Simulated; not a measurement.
# GaP/AlP: short-period superlattices, part 3 of 6

How do the layer thicknesses change the gap of GaP/AlP? The crystals are GaP zinc blende(001) and AlP zinc blende(001), on a common net of side 3.896 Å (+0.0 % and +0.0 % against typed lattice constants near PBE's). Layer spacings come from each crystal relaxed along the normal on that net, and the joins take bond lengths estimated from both crystals. The stacks are then relaxed. The first steps treat the bulk crystals alone.

PBE DFT, plane waves, PAW files (the session's first sound run).

So far, gap on path (eV): step 3 (the bulk crystal and its band edges, crystal GaP zinc blende(001)) 1.57; step 5 (the bulk crystal and its band edges, crystal AlP zinc blende(001)) 1.63; step 7 (band edges of the superlattice, atomic layers of each crystal 2×2, k-mesh 6×6×4) 1.63.

## Step 9: Relaxation, stack GaP 4 / AlP 4, atomic layers of each crystal 4×4

This step: PBE DFT, plane waves, PAW files.

System of this step: GaP (4) / AlP (4). The cell holds 8 atoms: 2 Ga, 4 P and 2 Al. Cell: a = 3.896 Å, b = 3.896 Å, c = 11.005 Å, α = 90.0°, β = 90.0°, γ = 90.0°. Regions: 0: GaP, 4 atoms (2 Ga and 2 P); 1: AlP, 4 atoms (2 Al and 2 P). The structure's axis is c.

The stack is relaxed at a fixed cell, since the spacings at the joins were only estimated. The total length stays as laid.

Input file input.yaml:

```yaml
crystal:
  lattice:
    - [3.8961583643, 0.0, 0.0]
    - [0.0, 3.8961583643, 0.0]
    - [0.0, 0.0, 11.0046923673]
  atoms:
    - { symbol: Ga, position: [0.0, 0.0, 0.0] }
    - { symbol: P, position: [0.5, 0.0, 0.1249580148] }
    - { symbol: Ga, position: [0.5, 0.5, 0.2499160295] }
    - { symbol: P, position: [0.0, 0.5, 0.3748740443] }
    - { symbol: Al, position: [0.0, 0.0, 0.499085107] }
    - { symbol: P, position: [0.5, 0.0, 0.6241279179] }
    - { symbol: Al, position: [0.5, 0.5, 0.7491707288] }
    - { symbol: P, position: [0.0, 0.5, 0.8742135398] }
kpoints:
  mp_grid: { grid: [6, 6, 2] }
scf:
  occupations: { method: fixed }
  max_iter: 120
hamiltonian:
  xc: pbe
output:
  eigenvalues: false
  forces: true
relax:
  f_tol: 0.02
  max_steps: 40
```

The run is started by

```bash
> dft run input.yaml --threads 8 --pin off --max-ram 20480MiB --backend cpu --events-out ev --progress --plain --runs-dir out
```

Numbers of over 12 decimals in the logs are rounded to 6 here.

The program printed:

```text
[...]
Crystal: 8 atoms, lattice volume = 167.052 Å³
Basis set: ecut = 420 eV, 3325 PW (Γ), exchange–correlation on 54×54×150 points (8 copies of the dense FFT grid, shifted against one another)
Bands: 34, of which v1, the nominal top of the filled ones, is band 26 counted from 1 (25 counted from 0)
Symmetry: 4 space group operations
[...]
k-points: 32 of 72
[...]
SCF iter   1: F=—  HF=-11667.980796 eV  |F-HF|=—  |Δ(HF+E_count)|=         —  Δρ=1.36e-3  dr2=6.83e-3  ethr=1.77e-3  ⟨swp⟩=5.9  Hψ=4462  notcnv=0  defer=181
[...]
SCF iter   6: F=-11667.978652 eV  HF=-11667.978652 eV  |F-HF|=3.47e-7  |Δ(HF+E_count)|=   4.43e-6  Δρ=1.33e-5  dr2=2.40e-7  ethr=5.97e-9  ⟨swp⟩=3.0  Hψ=3621  notcnv=0
SCF 1 converged in 6 iterations: F = -11667.978652 eV  dr2 = 2.40e-7
[...]
relax step   1: F+E_penalty+E_count = -11667.97865233 eV  Δ(F+E_penalty+E_count) = +0.000e0 eV  max|allowed force component| = 4.443e-2 eV/Å  Δτ_max = 0.0000 Å  (6 SCF iters, dr2 threshold 1.00e-5 eV, accepted)
[...]
SCF iter   5: F=-11667.979029 eV  HF=-11667.979030 eV  |F-HF|=7.74e-8  |Δ(HF+E_count)|=   2.81e-8  Δρ=6.21e-6  dr2=5.38e-8  ethr=1.92e-10  ⟨swp⟩=5.3  Hψ=3962  notcnv=0
SCF 2 converged in 5 iterations: F = -11667.979029 eV  dr2 = 5.38e-8
[...]
relax step   2: F+E_penalty+E_count = -11667.97902944 eV  Δ(F+E_penalty+E_count) = -3.771e-4 eV  max|allowed force component| = 4.940e-3 eV/Å  Δτ_max = 0.0053 Å  (5 SCF iters, accepted)
SCF converged after 5 iterations
Free energy (F): -11667.979029 eV
[...]
Internal energy: -11667.979029 eV  (E = F + TS)
E sigma→0 (E₀):  -11667.979029 eV
Fermi energy:    5.756787 eV
[...]
--- Forces (eV/Å), atoms counted from 1 ---
  atom   1  Ga     0.00000000     0.00000000     0.00214064
  atom   2  P      0.00000000     0.00000000     0.00493182
  atom   3  Ga     0.00000000     0.00000000    -0.00335427
  atom   4  P      0.00000000     0.00000000     0.00330918
  atom   5  Al     0.00000000     0.00000000    -0.00280673
  atom   6  P      0.00000000     0.00000000    -0.00222120
  atom   7  Al     0.00000000     0.00000000     0.00154928
  atom   8  P      0.00000000     0.00000000    -0.00361315
  max |Σ_I F_I| component: 6.44e-5 eV/Å
--- Relaxed structure (2 steps of the walk, 2 accepted, 0 SCFs on fresh bases) ---
  F+E_penalty+E_count = -11667.97902944 eV   max|allowed force component| = 4.940e-3 eV/Å
  atoms:
    - { symbol: Ga, position: [0.0, 0.0, -0.000449449] }
    - { symbol: P, position: [0.5, 0.0, 0.124494] }
    - { symbol: Ga, position: [0.5, 0.5, 0.249505] }
    - { symbol: P, position: [0.0, 0.5, 0.375038] }
    - { symbol: Al, position: [0.0, 0.0, 0.499568] }
    - { symbol: P, position: [0.5, 0.0, 0.624578] }
    - { symbol: Al, position: [0.5, 0.5, 0.749561] }
    - { symbol: P, position: [0.0, 0.5, 0.874053] }
[...]
```

The job ended after 6.2 s (8 threads of Arm Neoverse N1, shared host; peak memory 0.59 GiB).

Step by step:

| step | energy less that of the first step (eV) | largest force component (eV/Å) |
| --- | --- | --- |
| 1 | 0.0000 | 0.0444 |
| 2 | -0.0004 | 0.0049 |

Forces are held to the 4 operations that the run works with; a distortion that breaks them can't arise in this run.

Numbers from this step:

```yaml
free_energy: -11667.9790 eV
fermi_energy: 5.757 eV
```

The largest force component on a free atom ends at 0.0049 eV/Å.

## Step 10: Band edges of the superlattice, atomic layers of each crystal 4×4, k-mesh 6×6×2

Another period, with its own band edges.

Input file input.yaml:

```yaml
crystal:
  lattice:
    - [3.8961583643, 0.0, 0.0]
    - [0.0, 3.8961583643, 0.0]
    - [0.0, 0.0, 11.0046923673]
  atoms:
    - { symbol: Ga, position: [0.0, 0.0, -0.0004494494] }
    - { symbol: P, position: [0.5, 0.0, 0.1244938279] }
    - { symbol: Ga, position: [0.5, 0.5, 0.2495046724] }
    - { symbol: P, position: [0.0, 0.5, 0.3750375972] }
    - { symbol: Al, position: [0.0, 0.0, 0.4995675056] }
    - { symbol: P, position: [0.5, 0.0, 0.6245778244] }
    - { symbol: Al, position: [0.5, 0.5, 0.7495606667] }
    - { symbol: P, position: [0.0, 0.5, 0.8740527373] }
kpoints:
  mp_grid: { grid: [6, 6, 2] }
  band_path: { path: [VBM, CBM], npoints: 24 }
scf:
  occupations: { method: fixed }
  max_iter: 120
hamiltonian:
  xc: pbe
output:
  eigenvalues: true
  write_potential: true
  write_density: true
  volumetric_format: npy
```

The program printed:

```text
[...]
Crystal: 8 atoms, lattice volume = 167.052 Å³
Basis set: ecut = 420 eV, 3325 PW (Γ)
Bands: 34, of which v1, the nominal top of the filled ones, is band 26 counted from 1 (25 counted from 0)
Symmetry: 4 space group operations
[...]
k-points: 32 of 72
[...]
SCF iter   1: F=—  HF=-11667.981230 eV  |F-HF|=—  |Δ(HF+E_count)|=         —  Δρ=1.36e-3  dr2=6.87e-3  ethr=1.77e-3  ⟨swp⟩=5.9  Hψ=4457  notcnv=0  defer=181
[...]
SCF iter   7: F=-11667.979046 eV  HF=-11667.979046 eV  |F-HF|=7.24e-9  |Δ(HF+E_count)|=   4.55e-7  Δρ=2.54e-6  dr2=1.52e-8  ethr=1.92e-10  ⟨swp⟩=12.4  Hψ=5354  notcnv=0
SCF 1 converged in 7 iterations: F = -11667.979046 eV  dr2 = 1.52e-8
[...]
SCF converged after 7 iterations
Free energy (F): -11667.979046 eV
[...]
Internal energy: -11667.979046 eV  (E = F + TS)
E sigma→0 (E₀):  -11667.979046 eV
Fermi energy:    5.756821 eV
[...]
--- Band table (eV; the first three rows and the last of 32) ---
  k-point 0: bands = [... 22 lower, 4.3202, 5.7446, 5.7563, 5.7568, 7.3869, 7.8330, 7.8501, 8.3475, ... 4 higher]
  k-point 1: bands = [... 22 lower, 5.0820, 5.0824, 5.3411, 5.3420, 7.4493, 7.7937, 8.3346, 8.3436, ... 4 higher]
  k-point 2: bands = [... 22 lower, 4.4301, 4.4350, 5.2059, 5.6761, 7.7918, 8.5631, 8.7683, 9.1593, ... 4 higher]
  k-point 31: bands = [... 22 lower, 3.0012, 3.0488, 3.0706, 3.1065, 8.1819, 8.4390, 8.5345, 8.7220, ... 4 higher]
```

Elapsed: 40 s, on 8 threads; peak memory 0.65 GiB.

This step gave:

```yaml
gap_on_the_k_mesh: 1.623 eV
gap_on_path: 1.623 eV, by band count; negative where bands overlap
edge_places_on_path: 0, 1.140 1/A along the path
```

The electronic bands at the labelled points (eV, zero at the Fermi level (highest filled level under fixed occupations); v1 is the highest filled band, c1 the lowest empty one):

| point | v4 | v3 | v2 | v1 | c1 | c2 | c3 | c4 |
| --- | --- | --- | --- | --- | --- | --- | --- | --- |
| VBM | -1.44 | -0.01 | 0.00 | 0.00 | 1.63 | 2.08 | 2.09 | 2.59 |
| halfway | -1.44 | -1.44 | -0.99 | -0.99 | 2.48 | 3.32 | 3.41 | 3.98 |
| CBM | -2.32 | -2.31 | -2.31 | -2.31 | 1.62 | 1.67 | 2.13 | 2.13 |

The searched edges give 1.62 eV, as on the mesh.

## Step 11: Minibands and complex bands along the stacking, atomic layers of each crystal 4×4, k-mesh 6×6×2

This step: PBE DFT, plane waves, PAW files; complex bands by layer matching along the plane's normal.

The whole cell is now the period, so open channels are minibands and Im kz is the decay through the stack.

Edit input.yaml of step 10 so:

```diff
@@ -16,3 +16,2 @@
   mp_grid: { grid: [6, 6, 2] }
-  band_path: { path: [VBM, CBM], npoints: 24 }
 scf:
@@ -24,4 +23,6 @@
   eigenvalues: true
-  write_potential: true
-  write_density: true
-  volumetric_format: npy
+  transmission:
+    leads: [[0, 0]]
+    kpoints: [[0.0, 0.0], [-0.5, -0.5]]
+    e_range: [-1.5, 3.12]
+    de: 0.07
```

The program printed:

```text
[...]
Crystal: 8 atoms, lattice volume = 167.052 Å³
Basis set: ecut = 420 eV, 3325 PW (Γ)
Bands: 34, of which v1, the nominal top of the filled ones, is band 26 counted from 1 (25 counted from 0)
Symmetry: 4 space group operations
[...]
k-points: 32 of 72
[...]
SCF iter   1: F=—  HF=-11667.981230 eV  |F-HF|=—  |Δ(HF+E_count)|=         —  Δρ=1.36e-3  dr2=6.87e-3  ethr=1.77e-3  ⟨swp⟩=5.9  Hψ=4457  notcnv=0  defer=181
[...]
SCF iter   7: F=-11667.979046 eV  HF=-11667.979046 eV  |F-HF|=7.24e-9  |Δ(HF+E_count)|=   4.55e-7  Δρ=2.54e-6  dr2=1.52e-8  ethr=1.92e-10  ⟨swp⟩=12.4  Hψ=5354  notcnv=0
SCF 1 converged in 7 iterations: F = -11667.979046 eV  dr2 = 1.52e-8
[...]
transmission: 17 of 34 steps passed
transmission: 34 of 34 steps passed
SCF converged after 7 iterations
Free energy (F): -11667.979046 eV
[...]
Internal energy: -11667.979046 eV  (E = F + TS)
E sigma→0 (E₀):  -11667.979046 eV
Fermi energy:    5.756821 eV
[...]
--- Band table (eV; the first three rows and the last of 32) ---
  k-point 0: bands = [... 22 lower, 4.3202, 5.7446, 5.7563, 5.7568, 7.3869, 7.8330, 7.8501, 8.3475, ... 4 higher]
  k-point 1: bands = [... 22 lower, 5.0820, 5.0824, 5.3411, 5.3420, 7.4493, 7.7937, 8.3346, 8.3436, ... 4 higher]
  k-point 2: bands = [... 22 lower, 4.4301, 4.4350, 5.2059, 5.6761, 7.7918, 8.5631, 8.7683, 9.1593, ... 4 higher]
  k-point 31: bands = [... 22 lower, 3.0012, 3.0488, 3.0706, 3.1065, 8.1819, 8.4390, 8.5345, 8.7220, ... 4 higher]
--- Transmission ---
  basis      : 137 plane waves across, 17 finite elements along
  points     : 2, as listed
[...]
crystal 0  : Al2P4Ga2, at the sites [0, 0], period 11.0047 Å: whole cells are its period
[...]
channels       : 0.000000e0 a spin
[...]
slowest decay  : 0.1393 /Å at (0.0000, 0.0000)
```

Elapsed: 15 s, on 8 threads; peak memory 0.88 GiB; 96 s of CPU time.

This step gave:

| Item | Value |
| --- | --- |
| decay constant at the filling level, zone centre | 0.1393 Å⁻¹ |
| decay constant at the filling level, slowest listed point | 0.1393 Å⁻¹ |

Lower lead, k parallel (0, 0); values up to 1.5 1/Å, a degenerate pair printed once or twice; energies at which all values exceed this have no row. Table of Im kz of the slowest decaying states by energy, zero at the highest filled level on the SCF mesh:

| energy (eV) | decay 1 (Å⁻¹) | decay 2 (Å⁻¹) | decay 3 (Å⁻¹) | decay 4 (Å⁻¹) |
| --- | --- | --- | --- | --- |
| -1.50 | 0.0266 | 0.840 | 0.913 | - |
| -1.29 | 0.0351 | 0.824 | 0.872 | - |
| -1.15 | 0.0206 | 0.819 | 0.839 | - |
| -0.94 | 0.799 | - | - | - |
| -0.73 | 0.768 | - | - | - |
| -0.59 | 0.0392 | 0.0394 | 0.747 | - |
| -0.38 | 0.714 | - | - | - |
| -0.24 | 0.691 | - | - | - |
| -0.03 | 0.655 | - | - | - |
| 0.18 | 0.0820 | 0.146 | 0.146 | 0.618 |
| 0.32 | 0.104 | 0.189 | 0.189 | 0.591 |
| 0.53 | 0.125 | 0.232 | 0.232 | 0.549 |
| 0.74 | 0.137 | 0.262 | 0.262 | 0.502 |
| 0.88 | 0.141 | 0.278 | 0.278 | 0.469 |
| 1.09 | 0.143 | 0.295 | 0.295 | 0.412 |
| 1.30 | 0.139 | 0.308 | 0.308 | 0.345 |
| 1.44 | 0.132 | 0.288 | 0.314 | 0.314 |
| 1.65 | 0.164 | 0.319 | 0.319 | 1.44 |
| 1.86 | 0.101 | 0.120 | 0.164 | 0.322 |
| 2.00 | 0.0655 | 0.0693 | 0.102 | 0.321 |
| 2.21 | 0.0369 | 0.318 | 0.318 | 1.39 |
| 2.35 | 0.0564 | 0.315 | 0.315 | 1.38 |
| 2.56 | 0.307 | 0.307 | 1.36 | 1.36 |
| 2.77 | 0.0239 | 0.296 | 0.296 | 1.35 |
| 2.91 | 0.0450 | 0.286 | 0.287 | 1.33 |
| 3.12 | 0.270 | 0.270 | 1.31 | 1.31 |

Lower lead, k parallel (0, 0). Re kz of states that move upwards against energy, zero at the highest filled level on the SCF mesh:

| energy (eV) | channel 1 (Å⁻¹) | channel 2 (Å⁻¹) | channel 3 (Å⁻¹) |
| --- | --- | --- | --- |
| -1.50 | -0.0185 | -0.0185 | - |
| -1.36 | 0.0300 | 0.0300 | - |
| -1.15 | 0.100 | 0.100 | - |
| -1.01 | -0.249 | 0.146 | 0.146 |
| -0.87 | -0.221 | 0.192 | 0.192 |
| -0.73 | -0.196 | 0.244 | 0.244 |
| -0.52 | -0.157 | - | - |
| -0.38 | -0.251 | -0.251 | -0.130 |
| -0.24 | -0.187 | -0.186 | -0.0988 |
| -0.10 | -0.116 | -0.115 | -0.0594 |
| -0.03 | -0.0623 | -0.0618 | -0.0263 |
| 0.11 | - | - | - |
| 0.25 | - | - | - |
| 0.39 | - | - | - |
| 0.60 | - | - | - |
| 0.74 | - | - | - |
| 0.88 | - | - | - |
| 1.02 | - | - | - |
| 1.23 | - | - | - |
| 1.37 | - | - | - |
| 1.51 | - | - | - |
| 1.72 | - | - | - |
| 1.86 | - | - | - |
| 2.00 | - | - | - |
| 2.14 | -0.151 | 0.0570 | 0.103 |
| 2.35 | 0.201 | - | - |
| 2.49 | 0.254 | - | - |
| 2.63 | -0.269 | 0.150 | - |
| 2.77 | 0.0190 | - | - |
| 2.98 | 0.0952 | - | - |
| 3.12 | -0.178 | 0.147 | 0.221 |

Lower lead, k parallel (-0.5, -0.5); values up to 1.5 1/Å, a degenerate pair printed once or twice; energies at which all values exceed this have no row. The Im kz of the slowest decaying states by energy, zero at the highest filled level on the SCF mesh:

| energy (eV) | decay 1 (Å⁻¹) | decay 2 (Å⁻¹) | decay 3 (Å⁻¹) | decay 4 (Å⁻¹) |
| --- | --- | --- | --- | --- |
| -1.50 | 0.257 | 0.257 | 0.266 | 0.268 |
| -1.29 | 0.275 | 0.275 | 0.280 | 0.282 |
| -1.15 | 0.283 | 0.283 | 0.287 | 0.289 |
| -0.94 | 0.293 | 0.293 | 0.293 | 0.294 |
| -0.73 | 0.295 | 0.297 | 0.299 | 0.299 |
| -0.59 | 0.294 | 0.296 | 0.301 | 0.301 |
| -0.38 | 0.291 | 0.293 | 0.302 | 0.302 |
| -0.24 | 0.288 | 0.289 | 0.301 | 0.301 |
| -0.03 | 0.280 | 0.282 | 0.298 | 0.298 |
| 0.18 | 0.269 | 0.271 | 0.292 | 0.292 |
| 0.32 | 0.260 | 0.263 | 0.287 | 0.287 |
| 0.53 | 0.244 | 0.247 | 0.277 | 0.277 |
| 0.74 | 0.225 | 0.228 | 0.265 | 0.265 |
| 0.88 | 0.209 | 0.213 | 0.255 | 0.255 |
| 1.09 | 0.181 | 0.186 | 0.238 | 0.238 |
| 1.30 | 0.144 | 0.151 | 0.217 | 0.217 |
| 1.44 | 0.110 | 0.120 | 0.201 | 0.201 |
| 1.65 | 0.0314 | 0.170 | 0.171 | - |
| 1.86 | 0.130 | 0.130 | - | - |
| 2.00 | 0.0903 | 0.0906 | - | - |
| 2.21 | - | - | - | - |
| 2.35 | - | - | - | - |
| 2.56 | 0.0393 | - | - | - |
| 2.77 | 0.00391 | 0.0454 | - | - |
| 2.91 | 0.0365 | - | - | - |
| 3.12 | 0.0377 | 0.0379 | - | - |

At the listed wavevectors the last open channel is at -0.03 eV and the next at +1.65 eV on the grid. At +0.81 eV, the grid energy nearest the filling level (the middle of the gap on the SCF mesh), the slowest state at the listed wavevectors decays with κ = 0.139 Å⁻¹, its amplitude falling by e over 7.2 Å.

## Step 12: Relaxation, stack GaP 6 / AlP 6, atomic layers of each crystal 6×6

This step: PBE DFT, plane waves, PAW files.

System of this step: GaP (6) / AlP (6). The cell holds 12 atoms: 3 Ga, 6 P and 3 Al. Its edges and angles: a = 3.896 Å, b = 3.896 Å, c = 16.507 Å, α = 90.0°, β = 90.0°, γ = 90.0°. Regions: 0: GaP, 6 atoms (3 Ga and 3 P); 1: AlP, 6 atoms (3 Al and 3 P). The structure's axis is c.

The stack is relaxed at a fixed cell, since the spacings at the joins were only estimated. The total length stays as laid.

Input file input.yaml:

```yaml
crystal:
  lattice:
    - [3.8961583643, 0.0, 0.0]
    - [0.0, 3.8961583643, 0.0]
    - [0.0, 0.0, 16.5070567234]
  atoms:
    - { symbol: Ga, position: [0.0, 0.0, 0.0] }
    - { symbol: P, position: [0.5, 0.0, 0.0833052515] }
    - { symbol: Ga, position: [0.5, 0.5, 0.1666105029] }
    - { symbol: P, position: [0.0, 0.5, 0.2499157544] }
    - { symbol: Ga, position: [0.0, 0.0, 0.3332210058] }
    - { symbol: P, position: [0.5, 0.0, 0.4165262573] }
    - { symbol: Al, position: [0.5, 0.5, 0.4993335413] }
    - { symbol: P, position: [0.0, 0.5, 0.5826953235] }
    - { symbol: Al, position: [0.0, 0.0, 0.6660571056] }
    - { symbol: P, position: [0.5, 0.0, 0.7494188878] }
    - { symbol: Al, position: [0.5, 0.5, 0.83278067] }
    - { symbol: P, position: [0.0, 0.5, 0.9161424522] }
kpoints:
  mp_grid: { grid: [6, 6, 2] }
scf:
  occupations: { method: fixed }
  max_iter: 120
hamiltonian:
  xc: pbe
output:
  eigenvalues: false
  forces: true
relax:
  f_tol: 0.02
  max_steps: 40
```

The program printed:

```text
[...]
Crystal: 12 atoms, lattice volume = 250.578 Å³
Basis set: ecut = 420 eV, 4927 PW (Γ), exchange–correlation on 54×54×240 points (8 copies of the dense FFT grid, shifted against one another)
Bands: 51, of which v1, the nominal top of the filled ones, is band 39 counted from 1 (38 counted from 0)
Symmetry: 4 space group operations
[...]
k-points: 32 of 72
[...]
- { symbol: Ga, position: [-1.8802998273416292e-19, 0.0, 0.332955] }
    - { symbol: P, position: [0.5, 0.0, 0.416641] }
    - { symbol: Al, position: [0.5, 0.5, 0.499648] }
    - { symbol: P, position: [2.007862932305085e-19, 0.5, 0.582980] }
    - { symbol: Al, position: [2.036621794252581e-19, 0.0, 0.666346] }
    - { symbol: P, position: [0.5, 0.0, 0.749721] }
    - { symbol: Al, position: [0.5, 0.5, 0.833046] }
    - { symbol: P, position: [0, 0.5, 0.916033] }
[...]
[key lines of the parts left out:]
SCF converged after 5 iterations
Free energy (F): -17501.975491 eV
Fermi energy:    5.777479 eV
```

Wall time 12 s (8 threads); peak memory 0.97 GiB.

Step by step:

| step | energy less that of the first step (eV) | largest force component (eV/Å) |
| --- | --- | --- |
| 1 | 0.0000 | 0.0430 |
| 2 | -0.0004 | 0.0036 |

The run keeps the 4 symmetry operations that it works with, so distortions that break them were not tested.

The relaxed structure:

```cif
data_structure
_symmetry_space_group_name_H-M 'P 1'
_symmetry_Int_Tables_number 1
_cell_length_a 3.8962
_cell_length_b 3.8962
_cell_length_c 16.5071
_cell_angle_alpha 90.000
_cell_angle_beta 90.000
_cell_angle_gamma 90.000
_cell_volume 250.58
loop_
_atom_site_label
_atom_site_type_symbol
_atom_site_fract_x
_atom_site_fract_y
_atom_site_fract_z
_atom_site_occupancy
Ga1 Ga 0.00000 0.00000 0.99970 1
P2 P 0.50000 0.00000 0.08302 1
Ga3 Ga 0.50000 0.50000 0.16631 1
P4 P 0.00000 0.50000 0.24960 1
Ga5 Ga 0.00000 0.00000 0.33295 1
P6 P 0.50000 0.00000 0.41664 1
Al7 Al 0.50000 0.50000 0.49965 1
P8 P 0.00000 0.50000 0.58298 1
Al9 Al 0.00000 0.00000 0.66635 1
P10 P 0.50000 0.00000 0.74972 1
Al11 Al 0.50000 0.50000 0.83305 1
P12 P 0.00000 0.50000 0.91603 1
```

The largest force component on a free atom ends at 0.0036 eV/Å.

## Step 13: Band edges of the superlattice, atomic layers of each crystal 6×6, k-mesh 6×6×2

Another period, with its own band edges.

Input file input.yaml:

```yaml
crystal:
  lattice:
    - [3.8961583643, 0.0, 0.0]
    - [0.0, 3.8961583643, 0.0]
    - [0.0, 0.0, 16.5070567234]
  atoms:
    - { symbol: Ga, position: [0.0, 0.0, -0.0002968989] }
    - { symbol: P, position: [0.5, 0.0, 0.0830216184] }
    - { symbol: Ga, position: [0.5, 0.5, 0.1663130683] }
    - { symbol: P, position: [0.0, 0.5, 0.2495994412] }
    - { symbol: Ga, position: [0.0, 0.0, 0.3329545086] }
    - { symbol: P, position: [0.5, 0.0, 0.4166406108] }
    - { symbol: Al, position: [0.5, 0.5, 0.4996481218] }
    - { symbol: P, position: [0.0, 0.5, 0.5829799003] }
    - { symbol: Al, position: [0.0, 0.0, 0.6663457585] }
    - { symbol: P, position: [0.5, 0.0, 0.7497213915] }
    - { symbol: Al, position: [0.5, 0.5, 0.8330460061] }
    - { symbol: P, position: [0.0, 0.5, 0.9160332257] }
kpoints:
  mp_grid: { grid: [6, 6, 2] }
  band_path: { path: [VBM, CBM], npoints: 24 }
scf:
  occupations: { method: fixed }
  max_iter: 120
hamiltonian:
  xc: pbe
output:
  eigenvalues: true
  write_potential: true
  write_density: true
  volumetric_format: npy
```

The program printed:

```text
[...]
Crystal: 12 atoms, lattice volume = 250.578 Å³
Basis set: ecut = 420 eV, 4927 PW (Γ)
Bands: 51, of which v1, the nominal top of the filled ones, is band 39 counted from 1 (38 counted from 0)
Symmetry: 4 space group operations
[...]
k-points: 32 of 72
[...]
--- Band table (eV; the first three rows and the last of 32) ---
  k-point 0: bands = [... 35 lower, 4.9149, 5.7557, 5.7771, 5.7775, 7.3425, 7.6762, 7.8361, 7.8872, ... 8 higher]
  k-point 1: bands = [... 35 lower, 5.3470, 5.3472, 5.6238, 5.6244, 7.3152, 7.6709, 8.0309, 8.0408, ... 8 higher]
  k-point 2: bands = [... 35 lower, 5.0195, 5.1105, 5.2723, 5.6965, 7.7736, 8.3088, 8.3285, 8.5275, ... 8 higher]
  k-point 31: bands = [... 35 lower, 3.2164, 3.2266, 3.2570, 3.2573, 7.7417, 7.7422, 8.0942, 8.0944, ... 8 higher]
[key lines of the parts left out:]
SCF converged after 7 iterations
Free energy (F): -17501.975528 eV
Fermi energy:    5.777523 eV
```

Wall time 1.7 min (8 threads); peak memory 1.2 GiB.

The searched edges give 1.54 eV, as on the mesh.

Between step 7 and this run (12 atoms and atomic layers of each crystal 6×6) the value for the gap on path moves from 1.63 eV to 1.54 eV.

(Continued in part 4 of 6.)

[Logs are printed without paths, hosts, clocks, repeated set-up lines and the standing remarks that a program may print on its own settings, such as how far it seeks lower states.]

[Hosts, paths, dates, database ids (printed as entryN), source tags and the programs' standing remarks are cut or masked in the printed files.]
